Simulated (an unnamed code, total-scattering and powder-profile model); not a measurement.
## Local structure from G(r)

The sample is crystalline CuGe. Simulated PDF in the usual small-box form: Gaussian pair peaks weighted by bi bj/⟨b⟩² (atomic numbers for X-rays), the baseline −4πρ₀r, resolution damping and a Fourier cut at Qmax. Settings: X-ray weights (bi = Z), Uiso Ge 0.0033, Cu 0.0035 Å², Qmax 27 Å⁻¹, Qdamp 0.04 Å⁻¹, Qbroad 0.017 Å⁻¹, δ₂ 0 Å², r up to 15.0 Å.

r (Å), G (Å⁻²) and a bar:
```
     1.00      -0.83 ###########
     1.20      -1.04 ###########
     1.40      -1.26 ##########
     1.60      -1.47 ##########
     1.80      -1.64 ##########
     2.00      -1.74 #########
     2.20      -1.82 #########
     2.40      -1.89 #########
     2.60       5.61 #####################
     2.80      11.09 ##############################
     3.00      -2.35 ########
     3.20      -2.80 ########
     3.40      -2.96 #######
     3.60      -1.72 #########
     3.80      -0.65 ###########
     4.00       0.18 ############
     4.20      -3.54 #######
     4.40      -3.71 ######
     4.60       5.54 #####################
     4.80      11.08 ##############################
     5.00      -4.30 #####
     5.20      -4.29 #####
     5.40       2.69 #################
     5.60      -1.49 ##########
     5.80      -1.02 ###########
     6.00      -2.23 #########
     6.20       6.28 ######################
     6.40      -4.86 ####
     6.60      -2.01 #########
     6.80      -3.80 ######
     7.00       1.41 ##############
     7.20      10.19 #############################
     7.40       3.30 #################
     7.60      -5.98 ###
     7.80      -2.10 #########
     8.20      -0.16 ############
     8.40       4.16 ###################
     8.60      -4.29 #####
     8.80      -1.09 ##########
     9.00       1.89 ###############
     9.20      -1.43 ##########
     9.40      -1.91 #########
     9.60       4.30 ###################
     9.80       1.15 ##############
    10.00       6.34 ######################
    10.20      -1.05 ###########
    10.40      -7.59 
    10.60      -2.97 #######
    10.80       3.05 #################
    11.00      -3.78 ######
    11.20       0.75 #############
    11.40       3.46 ##################
    11.60       1.12 ##############
    11.80      -1.06 ##########
    12.00       3.24 #################
    12.20      -1.62 ##########
    12.40       4.99 ####################
    12.60      -3.71 ######
    12.80      -2.64 ########
    13.00      -3.01 #######
    13.20      -1.83 #########
    13.40      -0.37 ############
    13.60       4.21 ###################
    13.80       1.52 ###############
    14.00      -0.19 ############
    14.20       1.42 ##############
    14.40       5.98 ######################
    14.60      -4.18 #####
    14.80      -2.85 ########
    15.00      -1.47 ##########
```

**Question.** Assign the peaks at low r and give the coordination.

| maximum (Å) | G (Å⁻²) | heaviest pairs near it |
| --- | --- | --- |
| 2.72 | 16.4 | Ge–Cu 2.698 Å, 8 per Ge on average; Ge–Ge 2.781 Å, 4 per Ge on average; Cu–Cu 2.781 Å, 4 per Cu on average |
| 3.93 | 1.3 | Ge–Ge 3.932 Å, 4 per Ge on average; Cu–Cu 3.932 Å, 4 per Cu on average |

Weights bi bj/⟨b⟩² an atom pair: Ge–Ge 1.10, Ge–Cu 1.00, Cu–Cu 0.90.

Some elements scatter nearly alike (Ge and Cu), so their split among the neighbours comes from the model, not from G(r).

Below the shortest distance G follows −4πρ₀r with ρ₀ = 0.0700 Å⁻³, a slope of -0.880 Å⁻³. The cut at Qmax adds ripples of period 2π/Qmax = 0.23 Å.

The structure:

Space group P4/nmm (no. 129, origin choice 1), a = 3.9323 Å, c = 3.6952 Å.

| site | atom | x | y | z |
| --- | --- | --- | --- | --- |
| 2c | Ge | 1/2 | 0 | 0.5005 |
| 2a | Cu | 0 | 0 | 0 |

The structure is made up (other elements in a known structure type) and was relaxed with DFT (PBEsol) in that symmetry; it need not be stable.

Cost of the run (unnamed code, cell relaxation, PBEsol, spin-polarised, CuGe, 4 atoms, k-mesh 7×7×7, cutoff 420 eV): 17 s of wall time on 4 threads of Arm Neoverse V1, shared host.

[Logs are printed without paths, hosts, clocks, repeated set-up lines and the standing remarks that a program may print on its own settings, such as how far it seeks lower states.]

[A formula made up here can match a known compound.]
